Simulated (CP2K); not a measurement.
# Inner-shell spectrum of vinylketene, part 2 of 2

Aim: the absorption lines of gas-phase vinylketene (C K edge), atom by atom, and how they depend on functional, basis and the core-level correction.

CP2K 2026.2; core excitations of vinylketene by linear-response TDDFT with core-valence separation.

So far. Step 2 (Relaxing the start structure): The optimisation converged. Bond lengths (Å): C1–C2 1.346, C2–C3 1.456, C3–C4 1.327, C4–O5 1.176, C–H 1.088 to 1.092.

## Step 4: GW2X correction, C K edge

Level of this step: core excitations by linear-response TDDFT with core-valence separation, all-electron GAPW, PBEh(45%), GW2X correction of the core level (CP2K).

Changed: GW2X switched on. The orbitals of the earlier run with this functional and basis are copied in, so most of the SCF is skipped.

Input file run.inp:

```
&GLOBAL
  PROJECT mol
  RUN_TYPE ENERGY
  PRINT_LEVEL LOW
  PREFERRED_DIAG_LIBRARY SCALAPACK
&END GLOBAL
&FORCE_EVAL
  &DFT
    BASIS_SET_FILE_NAME EMSL_BASIS_SETS
    POTENTIAL_FILE_NAME POTENTIAL
    AUTO_BASIS RI_XAS MEDIUM
    CHARGE 0
    &MGRID
      CUTOFF 300
      REL_CUTOFF 50
      NGRIDS 5
    &END MGRID
    &QS
      METHOD GAPW
    &END QS
    &POISSON
      PERIODIC NONE
      PSOLVER WAVELET
    &END POISSON
    &SCF
      SCF_GUESS RESTART
      EPS_SCF 1.0E-07
      MAX_SCF 60
    &END SCF
    &XC
      &XC_FUNCTIONAL
        &HYB_GGA_XC_PBEH
          _BETA 0.45
        &END HYB_GGA_XC_PBEH
      &END XC_FUNCTIONAL
      &HF
        FRACTION 0.45
        &MEMORY
          MAX_MEMORY 4800
        &END MEMORY
      &END HF
    &END XC
    &XAS_TDP
      &DONOR_STATES
        DEFINE_EXCITED BY_INDEX
        ATOM_LIST 1 2 3 4
        STATE_TYPES 1s 1s 1s 1s
        N_SEARCH 5
        LOCALIZE
      &END DONOR_STATES
      TAMM_DANCOFF T
      N_EXCITED 30
      GRID C 150 200
      &KERNEL
        RI_REGION 3
        &XC_FUNCTIONAL
          &HYB_GGA_XC_PBEH
            _BETA 0.45
          &END HYB_GGA_XC_PBEH
        &END XC_FUNCTIONAL
        &EXACT_EXCHANGE
          FRACTION 0.45
        &END EXACT_EXCHANGE
      &END KERNEL
      &GW2X
      &END GW2X
    &END XAS_TDP
    &LOCALIZE
    &END LOCALIZE
  &END DFT
  &SUBSYS
    &CELL
      ABC 14 14 14
      PERIODIC NONE
    &END CELL
    &TOPOLOGY
      &CENTER_COORDINATES
      &END CENTER_COORDINATES
    &END TOPOLOGY
    &COORD
      C    -1.528381    0.444903   -0.470509
      C    -0.433969    0.241210    0.285458
      C     0.807439   -0.349869   -0.193651
      C     1.868905   -0.546014    0.577994
      O     2.808459   -0.721712    1.262964
      H    -1.559664    0.173379   -1.526231
      H    -2.422987    0.890417   -0.040248
      H    -0.454224    0.530342    1.338267
      H     0.914423   -0.662655   -1.234044
    &END COORD
    &KIND C
      BASIS_SET aug-cc-pVDZ
      POTENTIAL ALL
    &END KIND
    &KIND O
      BASIS_SET aug-cc-pVDZ
      POTENTIAL ALL
    &END KIND
    &KIND H
      BASIS_SET aug-cc-pVDZ
      POTENTIAL ALL
    &END KIND
  &END SUBSYS
&END FORCE_EVAL
```

On the command line:

```bash
$ OMP_NUM_THREADS=2 cp2k.psmp -i run.inp -o run.out
```

Numbers of over 12 decimals in the logs are rounded to 6 here.

Output:

```text
 [... SCF ...]
 Total energy:                                              -229.769320
 [...]
  # Start of calculations for donor state of type 1s for atom   2 of kind C
    The following localized MO(s) have been associated with the donor state(s)
    based on the overlap with the components of a minimal STO basis:
                                             Spin   MO index     overlap(sum)
                                                1          3          0.98432
    The next best overlap for spin 1 is 0.00000 for MO with index    1
    Mulliken population analysis retricted to the associated MO(s) yields:
                                                  Spin  MO index     charge
                                                     1         3      0.983
    - GW2X correction for donor MO with spin  1 and MO index    3:
                             iteration                convergence (eV)
                                     1                       11.223025
                                     2                        1.898256
                                     3                        0.022443
                                     4                        0.000003
      Final GW2X shift for this donor MO (eV):   5.957359
    Calculations done:
    First singlet XAS excitation energy (eV):                287.606057
    Ionization potentials for XPS (GW2X):                    292.695199
  # Start of calculations for donor state of type 1s for atom   3 of kind C
    The following localized MO(s) have been associated with the donor state(s)
    based on the overlap with the components of a minimal STO basis:
                                             Spin   MO index     overlap(sum)
                                                1          4          0.98729
    The next best overlap for spin 1 is 0.00000 for MO with index    1
    Mulliken population analysis retricted to the associated MO(s) yields:
                                                  Spin  MO index     charge
                                                     1         4      0.987
    - GW2X correction for donor MO with spin  1 and MO index    4:
                             iteration                convergence (eV)
[...]
Final GW2X shift for this donor MO (eV):   5.808974
    Calculations done:
    First singlet XAS excitation energy (eV):                287.965104
    Ionization potentials for XPS (GW2X):                    292.484538
  # Computing the RI 3-center Exchange integrals for batch    2(/   2) of 2 atoms of kind: C
  # Start of calculations for donor state of type 1s for atom   1 of kind C
    The following localized MO(s) have been associated with the donor state(s)
    based on the overlap with the components of a minimal STO basis:
                                             Spin   MO index     overlap(sum)
                                                1          5          0.98673
    The next best overlap for spin 1 is 0.00000 for MO with index    1
    Mulliken population analysis retricted to the associated MO(s) yields:
                                                  Spin  MO index     charge
                                                     1         5      0.986
    - GW2X correction for donor MO with spin  1 and MO index    5:
                             iteration                convergence (eV)
[...]
Final GW2X shift for this donor MO (eV):   5.867366
    Calculations done:
    First singlet XAS excitation energy (eV):                286.825329
    Ionization potentials for XPS (GW2X):                    291.759198
  # Start of calculations for donor state of type 1s for atom   4 of kind C
    The following localized MO(s) have been associated with the donor state(s)
    based on the overlap with the components of a minimal STO basis:
                                             Spin   MO index     overlap(sum)
                                                1          2          1.00121
    The next best overlap for spin 1 is 0.00000 for MO with index    1
    Mulliken population analysis retricted to the associated MO(s) yields:
                                                  Spin  MO index     charge
                                                     1         2      1.002
    - GW2X correction for donor MO with spin  1 and MO index    2:
                             iteration                convergence (eV)
[...]
3                        0.021467
                                     4                        0.000003
      Final GW2X shift for this donor MO (eV):   6.624258
    Calculations done:
    First singlet XAS excitation energy (eV):                288.788439
    Ionization potentials for XPS (GW2X):                    296.544949
  !===========================================================================!
  !     End of TDDFPT driven X-rays absorption spectroscopy calculations      !
  !===========================================================================!
 ENERGY| Total FORCE_EVAL ( QS ) energy [hartree]           -228.623654
```

Wall time 29 s (2 threads of Arm Neoverse V1, shared host); peak memory 1.8 GiB; 50 s of CPU time.

The closing ENERGY line (-228.624 Ha) differs from the SCF total energy (-229.769 Ha); it is printed after the GW2X step and isn't used here.

Against PBEh(45%) in aug-cc-pVDZ, the leading lines move by +5.86 eV (C1, to 286.82), +5.96 eV (C2, to 287.61), +5.80 eV (C3, to 288.95) and +6.63 eV (C4, to 288.79).

```
atom  GW2X shift (eV)  core ionisation energy (eV)  leading line (eV)  term value (eV)
  C1             5.87                       291.76             286.82             4.94
  C2             5.96                       292.70             287.61             5.09
  C3             5.81                       292.48             288.95             3.53
  C4             6.62                       296.54             288.79             7.75
```

## Step 5: Another functional, C K edge

Changed: functional from PBEh(45%) to PBE.

Input file run.inp:

```
&GLOBAL
  PROJECT mol
  RUN_TYPE ENERGY
  PRINT_LEVEL LOW
  PREFERRED_DIAG_LIBRARY SCALAPACK
&END GLOBAL
&FORCE_EVAL
  &DFT
    BASIS_SET_FILE_NAME EMSL_BASIS_SETS
    POTENTIAL_FILE_NAME POTENTIAL
    AUTO_BASIS RI_XAS MEDIUM
    CHARGE 0
    &MGRID
      CUTOFF 300
      REL_CUTOFF 50
      NGRIDS 5
    &END MGRID
    &QS
      METHOD GAPW
    &END QS
    &POISSON
      PERIODIC NONE
      PSOLVER WAVELET
    &END POISSON
    &SCF
      SCF_GUESS ATOMIC
      EPS_SCF 1.0E-07
      MAX_SCF 60
    &END SCF
    &XC
      &XC_FUNCTIONAL
        &PBE
        &END PBE
      &END XC_FUNCTIONAL
    &END XC
    &XAS_TDP
      &DONOR_STATES
        DEFINE_EXCITED BY_INDEX
        ATOM_LIST 1 2 3 4
        STATE_TYPES 1s 1s 1s 1s
        N_SEARCH 5
        LOCALIZE
      &END DONOR_STATES
      TAMM_DANCOFF T
      N_EXCITED 30
      GRID C 150 200
      &KERNEL
        RI_REGION 3
        &XC_FUNCTIONAL
          &PBE
          &END PBE
        &END XC_FUNCTIONAL
      &END KERNEL
    &END XAS_TDP
    &LOCALIZE
    &END LOCALIZE
  &END DFT
  &SUBSYS
    &CELL
      ABC 14 14 14
      PERIODIC NONE
    &END CELL
    &TOPOLOGY
      &CENTER_COORDINATES
      &END CENTER_COORDINATES
    &END TOPOLOGY
    &COORD
      C    -1.528381    0.444903   -0.470509
      C    -0.433969    0.241210    0.285458
      C     0.807439   -0.349869   -0.193651
      C     1.868905   -0.546014    0.577994
      O     2.808459   -0.721712    1.262964
      H    -1.559664    0.173379   -1.526231
      H    -2.422987    0.890417   -0.040248
      H    -0.454224    0.530342    1.338267
      H     0.914423   -0.662655   -1.234044
    &END COORD
    &KIND C
      BASIS_SET aug-cc-pVDZ
      POTENTIAL ALL
    &END KIND
    &KIND O
      BASIS_SET aug-cc-pVDZ
      POTENTIAL ALL
    &END KIND
    &KIND H
      BASIS_SET aug-cc-pVDZ
      POTENTIAL ALL
    &END KIND
  &END SUBSYS
&END FORCE_EVAL
```

Output:

```text
 [... SCF ...]
 Total energy:                                              -229.753408
 [...]
  # Start of calculations for donor state of type 1s for atom   2 of kind C
    The following localized MO(s) have been associated with the donor state(s)
    based on the overlap with the components of a minimal STO basis:
                                             Spin   MO index     overlap(sum)
                                                1          4          0.97694
[...]
Mulliken population analysis retricted to the associated MO(s) yields:
                                                  Spin  MO index     charge
                                                     1         2      1.002
    Calculations done:
    First singlet XAS excitation energy (eV):                270.680056
  !===========================================================================!
  !     End of TDDFPT driven X-rays absorption spectroscopy calculations      !
  !===========================================================================!
 ENERGY| Total FORCE_EVAL ( QS ) energy [hartree]           -229.753408
```

The job ended after 69 s (2 threads; peak memory 1.4 GiB).

Against PBEh(45%) in aug-cc-pVDZ, the leading lines move by -12.90 eV (C1, to 268.06) and -11.48 eV (C4, to 270.68); the strength of C1's goes from 0.0475 to 0.0224. For C2 and C3 the rule picks another line of the list in the two runs, so no shift is given. The next line of C1 over the strength cut lies 1.10 eV higher, against 2.48.

## Step 6: Another basis, C K edge

Changed: basis from aug-cc-pVDZ to 6-31G*.

Input file run.inp:

```
&GLOBAL
  PROJECT mol
  RUN_TYPE ENERGY
  PRINT_LEVEL LOW
  PREFERRED_DIAG_LIBRARY SCALAPACK
&END GLOBAL
&FORCE_EVAL
  &DFT
    BASIS_SET_FILE_NAME EMSL_BASIS_SETS
    POTENTIAL_FILE_NAME POTENTIAL
    AUTO_BASIS RI_XAS MEDIUM
    CHARGE 0
    &MGRID
      CUTOFF 300
      REL_CUTOFF 50
      NGRIDS 5
    &END MGRID
    &QS
      METHOD GAPW
    &END QS
    &POISSON
      PERIODIC NONE
      PSOLVER WAVELET
    &END POISSON
    &SCF
      SCF_GUESS ATOMIC
      EPS_SCF 1.0E-07
      MAX_SCF 60
    &END SCF
    &XC
      &XC_FUNCTIONAL
        &HYB_GGA_XC_PBEH
          _BETA 0.45
        &END HYB_GGA_XC_PBEH
      &END XC_FUNCTIONAL
      &HF
        FRACTION 0.45
        &MEMORY
          MAX_MEMORY 4800
        &END MEMORY
      &END HF
    &END XC
    &XAS_TDP
      &DONOR_STATES
        DEFINE_EXCITED BY_INDEX
        ATOM_LIST 1 2 3 4
        STATE_TYPES 1s 1s 1s 1s
        N_SEARCH 5
        LOCALIZE
      &END DONOR_STATES
      TAMM_DANCOFF T
      N_EXCITED 30
      GRID C 150 200
      &KERNEL
        RI_REGION 3
        &XC_FUNCTIONAL
          &HYB_GGA_XC_PBEH
            _BETA 0.45
          &END HYB_GGA_XC_PBEH
        &END XC_FUNCTIONAL
        &EXACT_EXCHANGE
          FRACTION 0.45
        &END EXACT_EXCHANGE
      &END KERNEL
    &END XAS_TDP
    &LOCALIZE
    &END LOCALIZE
  &END DFT
  &SUBSYS
    &CELL
      ABC 14 14 14
      PERIODIC NONE
    &END CELL
    &TOPOLOGY
      &CENTER_COORDINATES
      &END CENTER_COORDINATES
    &END TOPOLOGY
    &COORD
      C    -1.528381    0.444903   -0.470509
      C    -0.433969    0.241210    0.285458
      C     0.807439   -0.349869   -0.193651
      C     1.868905   -0.546014    0.577994
      O     2.808459   -0.721712    1.262964
      H    -1.559664    0.173379   -1.526231
      H    -2.422987    0.890417   -0.040248
      H    -0.454224    0.530342    1.338267
      H     0.914423   -0.662655   -1.234044
    &END COORD
    &KIND C
      BASIS_SET 6-31G*
      POTENTIAL ALL
    &END KIND
    &KIND O
      BASIS_SET 6-31G*
      POTENTIAL ALL
    &END KIND
    &KIND H
      BASIS_SET 6-31G*
      POTENTIAL ALL
    &END KIND
  &END SUBSYS
&END FORCE_EVAL
```

Output:

```text
 [... SCF ...]
 Total energy:                                              -229.732725
 [...]
  # Start of calculations for donor state of type 1s for atom   2 of kind C
    The following localized MO(s) have been associated with the donor state(s)
    based on the overlap with the components of a minimal STO basis:
                                             Spin   MO index     overlap(sum)
                                                1          3          0.99784
[...]
Mulliken population analysis retricted to the associated MO(s) yields:
                                                  Spin  MO index     charge
                                                     1         2      1.001
    Calculations done:
    First singlet XAS excitation energy (eV):                282.197616
  !===========================================================================!
  !     End of TDDFPT driven X-rays absorption spectroscopy calculations      !
  !===========================================================================!
 ENERGY| Total FORCE_EVAL ( QS ) energy [hartree]           -229.732725
```

Elapsed: 48 s, on 2 threads; peak memory 1.5 GiB.

Against PBEh(45%) in aug-cc-pVDZ, the leading lines move by -0.03 eV (C1, to 280.93), +0.08 eV (C2, to 281.73), +0.04 eV (C3, to 283.19) and +0.04 eV (C4, to 282.20). The next line of C1 over the strength cut lies 2.54 eV higher, against 2.48.

```
                    atom  energy (eV)  states  strength, one atom
C1 (bonded to C and 2 H)       280.93       1              0.0472
                               283.47       1              0.0034
                               285.50       1              0.0256
                               285.79       1              0.0222
C2 (bonded to 2 C and H)       281.73       1              0.0510
                               283.35       1              0.0088
                               285.88       1              0.0310
                               286.51       1              0.0081
C3 (bonded to 2 C and H)       283.19       1              0.0225
                               285.24       1              0.0262
                               286.31       1              0.0234
                               286.75       1              0.0249
  C4 (bonded to C and O)       282.20       1              0.0750
                               285.01       1              0.0661
                               289.97       1              0.0052
                               292.63       1              0.0036
```

## Step 7: The C K edge level by level

```
           level  exact exchange (%)  C1 (eV)  C2 (eV)  C3 (eV)  C4 (eV)
             PBE                   0   268.06  268.87*  270.81*   270.68
       PBEh(45%)                  45   280.96   281.65   283.15   282.16
PBEh(45%) + GW2X                  45   286.82   287.61   288.95   288.79
```

Leading lines; a star marks one with a weaker line over the strength cut below it.

## Step 8: Outcome

```
C 1s ionisation energy, PBEh(45%) + GW2X  : C1 291.76, C2 292.70, C3 292.48 and C4 296.54 eV
C K edge, leading lines, PBEh(45%) + GW2X : C1 286.82 eV, C2 287.61 eV, C3 288.95 eV and C4 288.79 eV
```

At the C K edge the leading line of C1 moves from 268.1 eV (PBE) to 281.0 eV (PBEh(45%)); with GW2X it lies at 286.8 eV (PBEh(45%)). At PBEh(45%) + GW2X the leading lines run from C1 (bonded to C and 2 H) to C3 (bonded to 2 C and H) over 2.13 eV. Lines are vertical, at one geometry, with no vibrational structure. GW2X ionisation energies and lines can be off by 1 to 2 eV either way, and a good line position may hide errors that cancel. These values hold no scalar relativity, about 0.1 eV for C 1s. Rydberg lines, and the discretised continuum above threshold, depend on the basis and the box.

[Banner, clock and machine lines of the logs are left out without a mark of their own.]

[Logs are printed without paths, hosts, clocks, repeated set-up lines and the standing remarks that a program may print on its own settings, such as how far it seeks lower states.]

[Hosts, paths, dates, database ids (printed as entryN), source tags and the programs' standing remarks are cut or masked in the printed files.]
